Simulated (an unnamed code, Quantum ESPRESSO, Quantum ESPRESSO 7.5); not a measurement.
# Nb2CS2 MXene, 1 layer: capacitance across a vacuum gap

Aim: potential against charge for Nb2CS2 MXene, 1 layer facing a metal electrode, and the capacitance that follows.

Program: Quantum ESPRESSO 7.5. Level of theory: plane-wave DFT, PBEsol, GBRV ultrasoft pseudopotentials (geometry by the unnamed code with PAW datasets; geometry under PBE). Results are calculated unless marked as measured.

## (1) The starting structure

The cell holds 5 atoms: 2 S, 2 Nb and 1 C. Cell: a = 3.151 Å, b = 3.151 Å, c = 21.992 Å, α = 90.0°, β = 90.0°, γ = 120.0°. It derives from Nb2CS2. Vacuum lies along c.

## (2) Geometry from the unnamed code

A relaxation in the unnamed code fixes the structure of this slab for the runs on it.

Input file input.yaml:

```yaml
crystal:
  lattice:
    - [3.150576, 0.0, 0.0]
    - [-1.575288, 2.7284788526, 0.0]
    - [0.0, 0.0, 21.9916718374]
  atoms:
    - { symbol: S, position: [0.3333333333, 0.6666666667, 0.3637740713] }
    - { symbol: Nb, position: [0.6666666667, 0.3333333333, 0.4434725399] }
    - { symbol: C, position: [0.0, 0.0, 0.5] }
    - { symbol: Nb, position: [0.3333333333, 0.6666666667, 0.5565274601] }
    - { symbol: S, position: [0.6666666667, 0.3333333333, 0.6362259287] }
kpoints:
  mp_grid: { grid: [12, 12, 1] }
hamiltonian:
  xc: pbe
scf:
  occupations: { method: fermi_dirac, width: 0.05 }
  convergence: { dr2_threshold: 1.0e-08 }
efield:
  axis: 3
  dipole_correction: true
  ramp_position: 0.97
  ramp_width: 0.04
relax:
  f_tol: 0.01
  cell: { fix: [c, alpha, beta] }
output:
  write_potential: true
  write_density: true
  volumetric_format: npy
```

Command:

```console
$ dft run input.yaml --threads 4 --pin off --max-ram 8192MiB --backend cpu --events-out ev --progress --plain --runs-dir out
```

Numbers of over 12 decimals in the logs are rounded to 6 here.

The log of the run:

```text
Warning: relax.cell: scf.convergence.dr2_threshold = 1e-8 eV is looser than the 5e-10 eV advised for a relaxation that steers and ends on the stress (1e-10 eV for each atom of the cell: 5). What an SCF threshold leaves in a stress goes as its square root, and in the free energy as the threshold itself, and one threshold admits the most on a small cell: [figures from the program's tests cut] Set scf.convergence.dr2_threshold to 5e-10 eV or tighter. The threshold is an SCF's pass mark: one that does not reach it within its budget of iterations ends unconverged, or closes short of it on a stop that the run arms, and scf.convergence.dr2_threshold's page says what that costs each kind of run
Engine: dft, aarch64-unknown-linux-gnu
Pseudopotentials: kind: paw
Pseudopotential: S, paw, valence charge 6, recommended cutoff 420 eV (normal), S.paw
Pseudopotential: Nb, paw, valence charge 13, recommended cutoff 420 eV (normal), Nb.paw
Pseudopotential: C, paw, valence charge 4, recommended cutoff 420 eV (normal), C.paw
Functional definition: PBE
  parameter kappa = 0.804
  parameter beta = 0.066725
  exchange = pbe_x(kappa = kappa, mu = beta*pi^2/3)
  correlation = pbe_c(beta = beta)
Crystal: 5 atoms, lattice volume = 189.047 Å³
Basis set: ecut = 420 eV, 3625 PW (Γ), exchange–correlation on 48×48×300 points (8 copies of the dense FFT grid, shifted against one another)
Bands: 26, of which v1, the nominal top of the filled ones, is band 21 counted from 1 (20 counted from 0)
Symmetry: 6 space group operations
k-points: 19 of 144 (time reversal used)
Non-local potential: S, projectors of the file, l = 0: 2, l = 1: 2, l = 2: 2
Non-local potential: Nb, projectors of the file, l = 0: 3, l = 1: 2, l = 2: 2, l = 3: 1
Non-local potential: C, projectors of the file, l = 0: 2, l = 1: 2, l = 2: 1
PAW form: soft (Blöchl's): semilocal exchange-correlation on the pseudo side does not see the compensation charge
PAW one-centre angular grid: S, 110 points (default); XC on 64 Gauss nodes
PAW one-centre angular grid: Nb, 590 points (default); XC on 64 Gauss nodes
PAW one-centre angular grid: C, 110 points (default); XC on 64 Gauss nodes
Initial density: superposition of atomic densities (neutral atoms: chi_scale 0, normalization atom), corrected by the library's trained network
Initial wavefunctions: pseudopotential atomic-orbital guess
Functional: x = pbe(κ = 0.804, μ = 0.219515), c = pbe(β = 0.066725)
SCF iter   1: F=—  HF=-11163.859069 eV  |F-HF|=—  |Δ(HF+E_count)|=         —  Δρ=2.38e-3  dr2=1.71e-2  ethr=1.77e-3  p=0.000 e·Å  D=4.09e-4 V/Å  ΔV_dip=-0.01 eV  dr2_dipole=5.48e-6  V_vac-E_F(+/−)=5.44/5.45 eV  ⟨swp⟩=9.1  Hψ=2957  notcnv=0
efield: sawtooth ramp at fractional position 0.9700 (set: `efield.ramp_position`, or a place that a band, a saddle search or an elastic batch's reference lends), width 0.0400; the density the first Hamiltonian is built on has a dipole p = 0.000 e·Å; the dipole correction subtracts the counter field D = 4.09e-4 V/Å, which shifts the + side's vacuum level by -0.01 eV against the − side's; the planar-averaged density in the ramp window peaks in size at 5.7e-5 e/Å³
preconditioner: auto → LDOS  [metal: Δε(μ)=0.017 eV  Ē_g=7.463 eV  σ=0.050 eV  W_gap=0.09  n_scr=14 (ndim 8)  ℏωp=13.8 eV  f_vac=0.573  D(μ)=2.04/eV (n_scr^D=8)  β→1.0]
SCF iter   2: F=—  HF=-11163.861383 eV  |F-HF|=—  |Δ(HF+E_count)|=   2.31e-3  Δρ=6.78e-4  dr2=1.66e-3  ethr=4.07e-5  p=0.000 e·Å  D=2.06e-5 V/Å  ΔV_dip=-0.00 eV  dr2_dipole=6.05e-8  V_vac-E_F(+/−)=5.48/5.48 eV  ⟨swp⟩=2.3  Hψ=1106  notcnv=0
SCF iter   3: F=—  HF=-11163.861258 eV  |F-HF|=—  |Δ(HF+E_count)|=   1.24e-4  Δρ=1.45e-4  dr2=8.34e-5  ethr=3.95e-6  p=0.000 e·Å  D=1.74e-5 V/Å  ΔV_dip=-0.00 eV  dr2_dipole=2.09e-8  V_vac-E_F(+/−)=5.47/5.47 eV  ⟨swp⟩=2.4  Hψ=808  notcnv=0
SCF iter   4: F=—  HF=-11163.861202 eV  |F-HF|=—  |Δ(HF+E_count)|=   5.66e-5  Δρ=3.92e-5  dr2=2.92e-6  ethr=1.99e-7  p=0.000 e·Å  D=2.81e-6 V/Å  ΔV_dip=-0.00 eV  dr2_dipole=4.27e-10  V_vac-E_F(+/−)=5.47/5.47 eV  ⟨swp⟩=2.6  Hψ=799  notcnv=0
SCF iter   5: F=—  HF=-11163.861093 eV  |F-HF|=—  |Δ(HF+E_count)|=   1.09e-4  Δρ=9.59e-6  dr2=2.46e-7  ethr=6.95e-9  p=0.000 e·Å  D=7.12e-7 V/Å  ΔV_dip=-0.00 eV  dr2_dipole=3.62e-11  V_vac-E_F(+/−)=5.47/5.47 eV  ⟨swp⟩=2.9  Hψ=1009  notcnv=0
SCF iter   6: F=—  HF=-11163.861093 eV  |F-HF|=—  |Δ(HF+E_count)|=   4.93e-8  Δρ=2.77e-6  dr2=1.82e-8  ethr=5.86e-10  p=0.000 e·Å  D=4.90e-7 V/Å  ΔV_dip=-0.00 eV  dr2_dipole=6.01e-12  V_vac-E_F(+/−)=5.47/5.47 eV  ⟨swp⟩=2.4  Hψ=909  notcnv=0
SCF iter   7: F=-11163.861093 eV  HF=-11163.861093 eV  |F-HF|=4.62e-9  |Δ(HF+E_count)|=   1.32e-8  Δρ=7.74e-7  dr2=7.98e-10  ethr=2.38e-11  p=0.000 e·Å  D=2.37e-7 V/Å  ΔV_dip=-0.00 eV  dr2_dipole=7.15e-13  V_vac-E_F(+/−)=5.47/5.47 eV  ⟨swp⟩=10.3  Hψ=3690  notcnv=0
SCF 1 converged in 7 iterations: F = -11163.861093 eV  dr2 = 7.98e-10
  greatest PAW one-centre occupation: 0.998 electrons in one spin orbital (limit 2), on the Nb atom at site 3 (counted from 0), in its partial waves of l = 0
relax step   1: F+E_penalty+E_count = -11163.86109331 eV  Δ(F+E_penalty+E_count) = +0.000e0 eV  max|allowed force component| = 7.841e-1 eV/Å  Δτ_max = 0.0000 Å  P = +1.809 GPa  Ω = 189.047 Å³  fix = [c, alpha, beta]  reactions: c -3.219 GPa  (7 SCF iters, accepted)
Crystal: 5 atoms, lattice volume = 205.880 Å³
Basis set: ecut = 420 eV, 4069 PW (Γ), exchange–correlation on 48×48×300 points (8 copies of the dense FFT grid, shifted against one another)
Initial density: handed on by an earlier stage of this run
Initial wavefunctions: those handed on with the density
iter 1 solved again at ethr=5.21e-4 eV; its pass at ethr=3.10e-3 eV (dr2=2.19e-1 eV) is discarded
SCF iter   1: F=—  HF=-11164.202038 eV  |F-HF|=—  |Δ(HF+E_count)|=         —  Δρ=9.41e-3  dr2=2.21e-1  ethr=5.21e-4  p=0.000 e·Å  D=2.32e-7 V/Å  ΔV_dip=-0.00 eV  dr2_dipole=1.88e-14  V_vac-E_F(+/−)=5.35/5.35 eV  ⟨swp⟩=2.0  Hψ=3590  notcnv=0
efield: sawtooth ramp at fractional position 0.9700 (set: `efield.ramp_position`, or a place that a band, a saddle search or an elastic batch's reference lends), width 0.0400; the density the first Hamiltonian is built on has a dipole p = 0.000 e·Å; the dipole correction subtracts the counter field D = 2.32e-7 V/Å, which shifts the + side's vacuum level by -0.00 eV against the − side's; the planar-averaged density in the ramp window peaks in size at 7.4e-7 e/Å³
[...]
SCF iter   5: F=—  HF=-11164.172855 eV  |F-HF|=—  |Δ(HF+E_count)|=   6.30e-5  Δρ=2.41e-5  dr2=3.39e-6  ethr=9.93e-8  p=-0.000 e·Å  D=-1.05e-6 V/Å  ΔV_dip=0.00 eV  dr2_dipole=3.67e-10  V_vac-E_F(+/−)=5.56/5.56 eV  ⟨swp⟩=2.1  Hψ=885  notcnv=0
SCF iter   6: F=—  HF=-11164.172747 eV  |F-HF|=—  |Δ(HF+E_count)|=   1.08e-4  Δρ=6.58e-6  dr2=7.42e-8  ethr=8.07e-9  p=-0.000 e·Å  D=-5.45e-7 V/Å  ΔV_dip=0.00 eV  dr2_dipole=1.30e-10  V_vac-E_F(+/−)=5.56/5.56 eV  ⟨swp⟩=2.1  Hψ=730  notcnv=0
SCF iter   7: F=-11164.172747 eV  HF=-11164.172747 eV  |F-HF|=1.97e-9  |Δ(HF+E_count)|=   2.24e-7  Δρ=2.12e-6  dr2=7.42e-9  ethr=2.38e-11  p=-0.000 e·Å  D=-9.95e-9 V/Å  ΔV_dip=0.00 eV  dr2_dipole=8.41e-12  V_vac-E_F(+/−)=5.56/5.56 eV  ⟨swp⟩=11.1  Hψ=3997  notcnv=0
SCF 3 converged in 7 iterations: F = -11164.172747 eV  dr2 = 7.42e-9
  greatest PAW one-centre occupation: 0.998 electrons in one spin orbital (limit 2), on the Nb atom at site 1 (counted from 0), in its partial waves of l = 0
relax step   3: F+E_penalty+E_count = -11164.17274741 eV  Δ(F+E_penalty+E_count) = -1.170e-2 eV  max|allowed force component| = 8.688e-2 eV/Å  Δτ_max = 0.0373 Å  P = -0.395 GPa  Ω = 205.691 Å³  energy of the carried Pulay correction = -3.317e-3 eV  fix = [c, alpha, beta]  reactions: c -0.522 GPa  (7 SCF iters, accepted)
[...]
relax step   4: F+E_penalty+E_count = -11164.17457689 eV  Δ(F+E_penalty+E_count) = -1.829e-3 eV  max|allowed force component| = 1.090e-2 eV/Å  Δτ_max = 0.0087 Å  P = -0.040 GPa  Ω = 205.280 Å³  energy of the carried Pulay correction = -3.239e-3 eV  fix = [c, alpha, beta]  reactions: c -0.046 GPa  (6 SCF iters, accepted)
[...]
relax step   5: F+E_penalty+E_count = -11164.17460436 eV  Δ(F+E_penalty+E_count) = -2.747e-5 eV  max|allowed force component| = 3.033e-3 eV/Å  Δτ_max = 0.0005 Å  P = -0.006 GPa  Ω = 205.211 Å³  energy of the carried Pulay correction = -3.225e-3 eV  fix = [c, alpha, beta]  reactions: c -0.013 GPa  (4 SCF iters, accepted)
Initial wavefunctions: pseudopotential atomic-orbital guess (no wavefunctions were taken with the density)
iter 1 solved again at ethr=2.79e-8 eV; its pass at ethr=3.10e-3 eV (dr2=1.17e-5 eV) is discarded
SCF iter   1: F=—  HF=-11164.179231 eV  |F-HF|=—  |Δ(HF+E_count)|=         —  Δρ=1.52e-4  dr2=9.47e-6  ethr=2.79e-8  p=0.000 e·Å  D=2.24e-7 V/Å  ΔV_dip=-0.00 eV  dr2_dipole=2.56e-11  V_vac-E_F(+/−)=5.57/5.57 eV  ⟨swp⟩=5.3  Hψ=4733  notcnv=0
efield: sawtooth ramp at fractional position 0.9700 (set: `efield.ramp_position`, or a place that a band, a saddle search or an elastic batch's reference lends), width 0.0400; the density the first Hamiltonian is built on has a dipole p = 0.000 e·Å; the dipole correction subtracts the counter field D = 2.24e-7 V/Å, which shifts the + side's vacuum level by -0.00 eV against the − side's; the planar-averaged density in the ramp window peaks in size at 6.7e-7 e/Å³
preconditioner: auto → LDOS  [metal: Δε(μ)=0.108 eV  Ē_g=7.319 eV  σ=0.050 eV  W_gap=0.46  n_scr=14 (ndim 8)  ℏωp=13.2 eV  f_vac=0.592  D(μ)=2.39/eV (n_scr^D=10)  β→1.0]
SCF iter   2: F=—  HF=-11164.179195 eV  |F-HF|=—  |Δ(HF+E_count)|=   3.66e-5  Δρ=2.92e-5  dr2=1.64e-6  ethr=2.25e-8  p=0.000 e·Å  D=1.18e-6 V/Å  ΔV_dip=-0.00 eV  dr2_dipole=1.78e-10  V_vac-E_F(+/−)=5.57/5.57 eV  ⟨swp⟩=2.5  Hψ=884  notcnv=0
SCF iter   3: F=—  HF=-11164.179194 eV  |F-HF|=—  |Δ(HF+E_count)|=   2.80e-7  Δρ=5.23e-6  dr2=5.37e-8  ethr=3.90e-9  p=0.000 e·Å  D=5.01e-7 V/Å  ΔV_dip=-0.00 eV  dr2_dipole=3.15e-11  V_vac-E_F(+/−)=5.57/5.57 eV  ⟨swp⟩=2.0  Hψ=710  notcnv=0
SCF iter   4: F=-11164.179195 eV  HF=-11164.179195 eV  |F-HF|=1.01e-8  |Δ(HF+E_count)|=   2.02e-7  Δρ=5.83e-7  dr2=4.46e-10  ethr=2.38e-11  p=0.000 e·Å  D=3.32e-7 V/Å  ΔV_dip=-0.00 eV  dr2_dipole=8.78e-12  V_vac-E_F(+/−)=5.57/5.57 eV  ⟨swp⟩=13.5  Hψ=4214  notcnv=0
SCF 6 converged in 4 iterations: F = -11164.179195 eV  dr2 = 4.46e-10
relax step   6: F+E_penalty+E_count = -11164.17919469 eV  Δ(F+E_penalty+E_count) = -4.590e-3 eV  max|allowed force component| = 2.501e-3 eV/Å  Δτ_max = 0.0000 Å  P = +0.017 GPa  Ω = 205.211 Å³  fix = [c, alpha, beta]  reactions: c -0.003 GPa  stress off target by 2.66e-2 GPa on what of the cell is left free  SCF on the basis re-selected at this cell (its energy is not comparable with the rows above)  (4 SCF iters)
basis re-selected at this cell: Δ(F+E_penalty+E_count) = -4.590e-3 eV, ΔP = +0.023 GPa vs the last step (what re-selecting the basis moved, of the pressure what is left beyond the Pulay correction that the steps carried, after the strain that the cell walked since its last selection, with what the two solves' SCF thresholds leave and, on support functions, any second-order correction that the steps lacked; it is no m [...]
SCF converged after 4 iterations
Free energy (F): -11164.179195 eV
Harris-Foulkes:  -11164.179195 eV  (|F-HF|=1.01e-8)
Internal energy: -11164.161249 eV  (E = F + TS)
E sigma→0 (E₀):  -11164.170222 eV
Entropy (-TS):   -0.017946 eV (-3.589 meV/atom)
Fermi energy:    1.394419 eV
Dipole field:    D = -0.000004 V/Å  (p = -0.000004 e·Å, saw-weighted, corrected)
Work function:   Φ+ = 5.5660 eV   Φ− = 5.5660 eV
Levels:          The Fermi level and band energies are counted from a zero that moves with the ramp; work functions are not
--- Per-component energies (eV) ---
  E_band       = -685.206550
  E_kinetic    = 1090.149284
  E_local      = -33383.128864  (includes V_loc(G=0)·N_el)
  E_nonlocal   = 318.708810
  E_hartree    = 16090.032242
  E_xc         = -594.817471
  E_vxc        = -662.289134  (∫ρ·V_xc dr)
  E_paw        = -7444.464626  (= ΣΔE_a)
  E_vpaw       = -228.713253  (= ΣTr[D̂ρ^β])
  E_aug_tail   = 0.000026  (compensation charges beyond the density's cutoff)
  E_efield     = 0.000000  (sawtooth field / dipole correction)
  E_vefield    = 0.000033  (∫n·V_field dr)
  E_ewald      = 12759.359351
  E_smearing   = -0.017946  (= −TS)
  E_closure    = 0.000000  (closes the sum)
  Σ components = -11164.179195   (vs F -11164.179195, Δ=0.00e0)
--- Forces (eV/Å), atoms counted from 1 ---
  atom   1  S     -0.00000000     0.00000000     0.00173350
  atom   2  Nb     0.00000000    -0.00000000    -0.00250051
  atom   3  C      0.00000000     0.00000000     0.00000055
  atom   4  Nb     0.00000000     0.00000000     0.00250138
  atom   5  S      0.00000000    -0.00000000    -0.00173351
  max |Σ_I F_I| component: 1.41e-6 eV/Å
--- Stress (GPa, compression-positive) ---
        0.026593       0.000000      -0.000000
       -0.000000       0.026593      -0.000000
       -0.000000      -0.000000      -0.003101
  P = ⅓ Tr σ = 0.0167 GPa (0.167 kbar)
--- Band table (eV; the first three rows and the last of 19) ---
  k-point 0: bands = [... 17 lower, -0.5420, 0.5873, 0.5873, 1.1950, 1.3118, 1.3118, 2.7743, 2.7743, ... 1 higher]
  k-point 1: bands = [... 17 lower, -0.3024, 0.0911, 0.2335, 0.8839, 1.5753, 1.7216, 2.7857, 2.9339, ... 1 higher]
  k-point 2: bands = [... 17 lower, -0.7168, -0.2164, -0.0788, 0.4157, 1.7790, 2.0868, 2.9093, 3.4557, ... 1 higher]
  k-point 18: bands = [... 17 lower, -1.9976, -1.8358, -1.8358, 2.1328, 2.2258, 2.2258, 3.8623, 3.8623, ... 1 higher]
--- Relaxed structure (5 steps of the walk, 5 accepted, 1 SCFs on fresh bases) ---
  F+E_penalty+E_count = -11164.17919469 eV   max|allowed force component| = 2.501e-3 eV/Å   (the final SCF, on the basis selected at the relaxed cell)
  cell:  # Å, volume = 205.2107 Å³
    - [3.282506, 9.764781344182163e-18, 0]
    - [-1.641253, 2.842734, 0]
    - [0, 0, 21.9916718374]
  atoms:
    - { symbol: S, position: [0.333333, 0.666667, 0.371359] }
    - { symbol: Nb, position: [0.666667, 0.333333, 0.445742] }
    - { symbol: C, position: [0, 0, 0.500000] }
    - { symbol: Nb, position: [0.333333, 0.666667, 0.554258] }
    - { symbol: S, position: [0.666667, 0.333333, 0.628641] }
```

Wall time 12 s (4 threads of Arm Neoverse V2, shared host); peak memory 0.52 GiB; 46 s of CPU time.

Relaxation path:

```csv
step,energy less that of the first step (eV),largest force component (eV/Å),pressure (GPa),volume (Å³)
1,0.0000,0.7841,1.81,189.05
2,-0.3000,0.4748,0.53,205.88
3,-0.3117,0.0869,-0.39,205.69
4,-0.3135,0.0109,-0.04,205.28
5,-0.3135,0.0030,-0.01,205.21
6*,-0.3181,0.0025,0.02,205.21
```

Relaxation steps marked * repeat the geometry before them on a plane-wave basis chosen anew for their cell, so energy and pressure can jump there.

Forces are held to the 6 operations that the run works with; a distortion that breaks them can't arise in this run.

| cell as run | before | after | change |
| --- | --- | --- | --- |
| a (Å) | 3.151 | 3.283 | +4.2 % |
| b (Å) | 3.151 | 3.283 | +4.2 % |

The atoms that moved most (Å, along periodic axes as changes of fractional coordinates times the final cell, across vacuum about the mean position):

```
atom     dx     dy      dz  length
  S1  0.000  0.000   0.167   0.167
  S5  0.000  0.000  -0.167   0.167
 Nb2  0.000  0.000   0.050   0.050
 Nb4  0.000  0.000  -0.050   0.050
```

Final coordinates:

```xyz
5
Lattice="3.2825 0.0000 0.0000 -1.6413 2.8427 0.0000 0.0000 0.0000 21.9917" Properties=species:S:1:pos:R:3
S     0.0000    1.8952    8.1668
Nb    1.6413    0.9476    9.8026
C     0.0000    0.0000   10.9958
Nb    0.0000    1.8952   12.1891
S     1.6413    0.9476   13.8249
```

Numbers from this step:

| Quantity | Value |
| --- | --- |
| free energy | -11164.1792 eV |
| energy at zero smearing | -11164.1702 eV |
| smearing term TS | 0.01795 eV |
| Fermi energy | 1.394 eV |
| symmetry operations | 6 |
| work function of the upper face | 5.566 eV |
| work function of the lower face | 5.566 eV |
| dipole along the normal | -4.09e-6 e·Å |

(Continued in part 2 of 5.)

[Logs are printed without paths, hosts, clocks, repeated set-up lines and the standing remarks that a program may print on its own settings, such as how far it seeks lower states.]

[Hosts, paths, dates, database ids (printed as entryN), source tags and the programs' standing remarks are cut or masked in the printed files.]

[Maps of the electrostatic potential energy from the unnamed code leave out the sawtooth potential of an applied field or a dipole correction, so their vacuum need not be flat; planar profiles and work functions include it.]
